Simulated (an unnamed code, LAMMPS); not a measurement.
# Electronic structure of glassy 75SiO2-10Al2O3-5Li2O-5CaO-5Cr2O3 (mol %) (130 atoms), part 2 of 2

What does DFT give for glassy 75SiO2-10Al2O3-5Li2O-5CaO-5Cr2O3 (mol %) (130 atoms) as built?

unnamed code; Kohn-Sham DFT, LDA, PAW (set soft_2), plane waves.

The cell: 30 Si, 8 Al, 4 Li, 2 Ca, 4 Cr and 82 O. The quench rate of 30 K/ps far exceeds what a furnace or splat quench reaches. The starting topology of bonds comes from the classical model. Without a Hubbard term or exact exchange, open shells on Cr are likely too delocalised. Sampling is at Γ alone, for a cell whose shortest periodic width is 12 Å.

So far. Step 3 (Plane-wave single point): The stored curve holds about 680 of the 724 electrons; the rest, give or take the few that broadening carries across the Fermi level, lie in deeper levels below its range.

### Step 3. Plane-wave single point (continued)

The levels nearest the highest filled one (over half full), pooled over k-points and spins:

```
level less the highest filled one (eV)  occupation
                                 -0.97           1
                                -0.915           1
                                -0.789           1
                                -0.774           1
                                -0.260           1
                                     0       0.793
                                0.0671       0.207
                                 0.253           0
                                 0.261           0
                                 0.315           0
                                 0.507           0
                                 0.563           0
```

Spin density in the ac plane at fractional y = 0.128, with atoms of Si and Al and Li and O within 0.2 Å of it.

Ten even steps from '0' (-0.054 e/Å³) to '9' (0.047 e/Å³), each cell a mean:
```
5555555555555555555555555555555555
5555555555555555555555555555555555
5555555555555555555555555555565555
5555555555555555555555555555555555
5555555555555555555555445666555555
5555555555555555555554015886555555
5555555555555555555555236997555555
5555555555555555555555556776555555
5555555555555555555555555555555555
5555555555555555555555555555555555
5555555555555555555555555555555555
5555555555555555555555555555555555
5555555555555555555555555555555555
5555555555555555555555555555555555
5555555555555555555555555555555555
5555555555555555555555555555555555
5555555555555555555555555555455555
5555555555555555555555555555555555
5555555555555555555555555555555555
5555555555555555555555555555555555
5555555555555555555555555555555555
5555555555555555555555555555555555
5555555555555555555555555555555555
5555555555555555555555555555555555
```
Columns run along a (11.9 Å), rows up along c (11.9 Å). Atoms in or near the plane, at fractional coordinates: Si at (0.27, 0.34), Si at (0.95, 0.80), Si at (0.19, 0.58), Si at (0.60, 0.09), Al at (0.22, 0.83), Li at (0.93, 0.58), Li at (0.08, 0.04), O at (0.88, 0.91), O at (0.25, 0.70), O at (0.64, 0.35), O at (0.51, 0.56), O at (0.40, 0.31).

Valence density in the ac plane at fractional y = 0.128, with atoms of Si and Al and Li and O within 0.2 Å of it. It is the smooth field of the valence electrons, not physical close to the nuclei.

Values in e/Å³, 13 rows by 16 columns, each cell a mean:
```
0.1 0.1 0.1 0.0 0.0 0.0 0.0 0.0 0.8 3.4 0.8 0.1 0.1 1.4 2.1 0.3
0.7 1.7 0.5 0.1 0.1 0.0 0.0 0.0 0.2 0.4 0.2 0.0 0.1 2.0 3.2 0.5
0.7 1.3 0.4 0.2 0.2 0.1 0.0 0.0 0.1 0.3 1.2 0.5 0.1 0.2 0.4 0.2
0.1 0.1 0.2 2.2 3.1 0.3 0.0 0.1 0.1 0.4 1.9 0.8 0.1 0.1 0.3 0.3
0.1 0.3 0.3 1.6 1.9 0.2 0.0 0.2 0.4 0.1 0.1 0.1 0.1 0.1 0.4 0.3
0.3 0.7 0.4 0.3 0.3 0.1 0.1 2.1 4.5 0.6 0.1 0.2 1.0 0.4 2.0 1.8
0.1 0.1 0.2 2.0 3.4 0.3 0.1 0.6 1.2 0.2 0.1 0.5 2.6 0.9 0.1 0.0
0.0 0.0 0.1 1.1 2.0 0.3 0.2 0.1 0.1 0.6 1.4 0.5 0.4 0.4 0.1 0.0
0.0 0.0 0.2 0.4 0.2 1.1 3.7 1.1 0.3 1.9 4.6 0.9 0.3 0.6 0.2 0.0
0.0 0.1 0.3 0.5 0.2 0.6 2.2 0.7 0.2 0.3 0.3 0.1 0.1 0.1 0.1 0.0
0.2 0.0 0.1 0.1 0.0 0.0 0.1 0.1 0.3 0.4 0.2 0.5 0.4 0.1 0.3 0.6
0.4 0.2 0.0 0.0 0.0 0.0 0.0 0.0 0.3 0.3 0.5 2.6 1.8 0.3 0.8 1.8
0.4 3.1 0.2 0.0 0.0 0.0 0.0 0.0 0.3 1.1 0.5 0.4 0.4 0.1 0.2 0.3
```
Columns run along a (11.9 Å), rows up along c (11.9 Å). Atoms in or near the plane, at fractional coordinates: Si at (0.27, 0.34), Si at (0.95, 0.80), Si at (0.19, 0.58), Si at (0.60, 0.09), Al at (0.22, 0.83), Li at (0.93, 0.58), Li at (0.08, 0.04), O at (0.88, 0.91), O at (0.25, 0.70), O at (0.64, 0.35), O at (0.51, 0.56), O at (0.40, 0.31).

Mean Löwdin charges: Al +1.29, Ca +1.78, Cr +1.29, Li +0.82, O -0.79, Si +1.71 e (they miss 1.2 % of the electrons, so they add up to more than the cell's charge). The cell holds a total moment of 12 μB; no search proves this magnetic order the lowest. Within 0.4 eV of the Fermi level the largest share is Cr d (71 % of the projected weight).

### Step 4. Local order

These statistics describe the geometry on which the runs were made.

Density 2.63 g/cm³, 13.03 Å³ an atom.

Pair distribution functions g(r), in bins of 0.2 Å:

```
r (Å)  total   O-O  O-Si  O-Al  O-Cr  O-Li  O-Ca
 1.50   1.50  0.00  5.15  0.00  0.00  0.00  0.00
 1.70   2.70  0.00  7.51  6.54  0.00  0.00  0.00
 1.90   0.67  0.00  0.00  4.10  6.83  2.13  0.00
 2.10   0.30  0.00  0.00  0.48  3.33  3.35  0.00
 2.30   0.09  0.00  0.00  0.00  0.00  0.78  3.21
 2.50   1.00  2.24  0.00  0.16  0.00  1.01  2.60
 2.70   1.66  3.83  0.00  0.00  0.00  0.27  1.15
 2.90   0.69  1.02  0.10  0.00  0.47  0.74  0.48
 3.10   1.06  1.00  0.37  0.43  0.66  0.84  0.43
 3.30   1.00  0.93  0.74  1.02  0.94  0.93  0.73
 3.50   0.94  0.70  1.43  1.17  0.51  0.48  1.32
 3.70   0.93  0.47  1.33  1.73  1.34  1.68  1.24
 3.90   1.12  0.77  1.67  1.42  1.62  0.96  0.80
 4.10   1.13  0.64  1.72  1.78  1.35  1.58  0.24
 4.30   1.05  0.60  1.51  2.05  1.21  1.09  1.33
 4.50   0.98  0.80  1.13  0.97  1.55  1.23  1.00
 4.70   1.01  1.31  0.59  0.79  1.03  1.03  1.30
 4.90   1.04  1.48  0.53  0.56  0.94  0.60  1.38
 5.10   1.04  1.54  0.70  0.35  0.08  0.88  0.94
 5.30   1.04  1.35  0.67  0.73  1.02  0.96  0.74
 5.50   0.97  1.07  0.94  0.74  0.54  0.95  0.69
 5.70   0.96  0.85  1.12  1.29  0.76  1.01  0.13
 5.90   0.98  0.69  1.14  1.19  1.42  1.17  1.30
```

Bonds by pair of elements; cutoffs follow the first minimum of g(r), held within bounds set by covalent radii, and pairs that aren't listed don't count as bonded:

```csv
pair A-B,cutoff (Å),bonds,mean length (Å),spread (Å),shortest (Å),B about A,A about B
O-Si,2.12,120,1.61,0.043,1.51,1.46,4
O-Al,2.33,35,1.81,0.106,1.68,0.427,4.38
O-Cr,2.52,19,1.97,0.098,1.82,0.232,4.75
O-Li,2.33,12,2.04,0.08,1.94,0.146,3
O-Ca,2.83,10,2.45,0.169,2.21,0.122,5
```

The cutoffs for O-Li and O-Ca fall short of the minimum of g(r), so counts run low and odd coordinations can be artefacts.

How many atoms have how many bonded neighbours:

```csv
element,mean,2,3,4,5,6
Al,4.38,0,0,6,1,1
Ca,5,0,0,0,2,0
Cr,4.75,0,0,2,1,1
Li,3,1,2,1,0,0
O,2.39,53,26,3,0,0
Si,4,0,0,30,0,0
```

Bond angles (no mean is given where the spread exceeds 20°):

```
  angle  count  mean (°)  spread (°)
 O-Si-O    180       109         5.8
 O-Al-O     61       107        19.9
Si-O-Si     42       149          15
 O-Cr-O     37         -           -
Al-O-Si     27       137        16.2
```

Oxygen atoms by the number of network formers (Si, P, Ge, B, Al, As, Ga) bound to them:

```
network formers bound to O  O atoms  per cent
                         0        0         0
                         1       14      17.1
                         2       63      76.8
                         3        5       6.1
```

Network units: each former by its oxygen neighbours and how many of them bridge to another former:

```csv
former,O neighbours,bridging O,atoms
Si,4,2,2
Si,4,3,10
Si,4,4,18
Al,4,4,6
Al,5,5,1
Al,6,6,1
```

Bond length by coordination (bonds to H left out):

| element | coordination | atoms | mean bond length (Å) |
| --- | --- | --- | --- |
| Al | 4 | 6 | 1.76 |
| Al | 5 | 1 | 1.90 |
| Al | 6 | 1 | 1.92 |
| Cr | 4 | 2 | 1.89 |
| Cr | 5 | 1 | 2.00 |
| Cr | 6 | 1 | 2.05 |
| Li | 2 | 1 | 2.09 |
| Li | 3 | 2 | 2.05 |
| Li | 4 | 1 | 2.02 |
| O | 2 | 53 | 1.65 |
| O | 3 | 26 | 1.86 |
| O | 4 | 3 | 1.93 |

Rings of the network by King's shortest-path rule, up to 12 atoms, one path for each pair of neighbours; H, halogens, alkali and alkaline-earth atoms are left out, and the last column divides by all other atoms, bonded or not:

```csv
ring size (atoms),rings,per network atom
4,9,0.073
6,13,0.105
8,15,0.121
10,34,0.274
12,27,0.218
```

First main peaks of g(r), for some of the pairs, lie near 2.6 Å (O-O), 1.6 Å (O-Si), 1.8 Å (O-Al), 1.9 Å (O-Cr), 2.0 Å (O-Li) and 2.3 Å (O-Ca). The O-Si-O angle averages 109° with a spread of 6°. Counting bonds to Si and Al alone, not to Cr, 77 % of the oxygens join two of these atoms and 17 % one; 6 % join three. The commonest Si unit has 4 oxygens, 4 of them shared with other formers (18 of 30 atoms). Rings of 10 atoms are the most common (35 % of those counted); sizes run from 4 to 12, where the search stops.

The surroundings of O126, picked at random, nearest first, numbered as they follow in the input and with coordinates relative to it.

| atom | x | y | z | distance (Å) | bonds | Löwdin charge (e) | moment (μB) | Fx | Fy | Fz (eV/Å) |
| --- | --- | --- | --- | --- | --- | --- | --- | --- | --- | --- |
| O126 | 0.00 | 0.00 | 0.00 | 0.00 | 2 | -0.77 | 0.00 | 0.36 | 0.26 | -0.60 |
| Si30 | 0.62 | -0.60 | 1.34 | 1.59 | 4 | 1.74 | 0.00 | -1.46 | 0.45 | 0.28 |
| Si11 | -0.99 | 0.70 | -1.07 | 1.62 | 4 | 1.79 | 0.00 | -0.92 | -1.06 | 0.61 |
| O78 | -2.34 | -0.22 | -1.04 | 2.57 | 2 | -0.77 | 0.00 | 0.33 | 0.76 | 0.10 |
| O58 | 1.12 | 0.66 | 2.26 | 2.61 | 2 | -0.75 | 0.00 | 0.81 | -0.69 | -0.41 |
| O55 | 1.59 | -1.87 | 0.88 | 2.61 | 3 | -0.78 | 0.00 | 0.30 | 0.65 | 0.53 |
| O65 | -1.32 | 2.19 | -0.62 | 2.63 | 2 | -0.76 | 0.00 | 0.88 | -0.62 | -0.58 |
| O106 | -0.47 | -1.35 | 2.24 | 2.66 | 2 | -0.78 | 0.00 | 0.68 | -0.56 | -0.51 |
| O110 | -0.37 | 0.75 | -2.54 | 2.67 | 2 | -0.76 | 0.00 | 0.19 | 0.06 | 0.26 |
| O119 | -2.17 | -2.60 | 0.00 | 3.38 | 2 | -0.77 | 0.00 | 0.21 | 0.44 | 0.46 |

The column of bonds counts only the pairs O-Si within 2.12 Å, O-Al within 2.33 Å, O-Cr within 2.52 Å, O-Li within 2.33 Å, O-Ca within 2.83 Å; other neighbours, such as metal atoms beside each other in a compound, aren't counted, and periodic images can show an atom twice.

### Step 5. Summary of results

```yaml
free_energy_per_atom: -659.0394 eV/atom
pressure: -1.039 GPa
r_m_s_force_component: 0.8571 eV/Å
wall_time_of_the_1_dft_run: 16 min
```

What this shows: 2 levels are partly filled by over 2 % (at Γ alone), and the list of levels jumps by 0.51 eV between -0.77 and -0.26 eV: the Fermi level sits among few, sparse states, as in an open d or f shell, at a band edge, among defect levels or in a metal whose levels bunch into shells on a coarse mesh. The cell holds a total moment of 12 μB; no search proves this magnetic order the lowest.

**Limits.** The geometry was minimised with a classical potential after classical dynamics and isn't relaxed at this level: its force components are 0.86 eV/Å r.m.s. The run was spin polarised, started with 4 parallel moments, ending at 12.0 μB in the cell; that starting order needn't be the real material's, and it bears on forces, charges and levels. The stress is far from hydrostatic: its diagonal is -2.6, -1.3, 0.8 GPa, compression counted positive.

Wall times in the study that this comes from, which may hold more runs than are used here (Li2CaAl4Cr2Si15O41, 130 atoms):

| program | run | level | k-mesh | cutoff | hardware | wall time |
| --- | --- | --- | --- | --- | --- | --- |
| unnamed code | SCF and DOS | LDA, spin-polarised | 1×1×1 | 420 eV | 8 threads of Arm Neoverse N1, overloaded host | 16 min |

[Logs are printed without paths, hosts, clocks, repeated set-up lines and the standing remarks that a program may print on its own settings, such as how far it seeks lower states.]

[Hosts, paths, dates, database ids (printed as entryN), source tags and the programs' standing remarks are cut or masked in the printed files.]
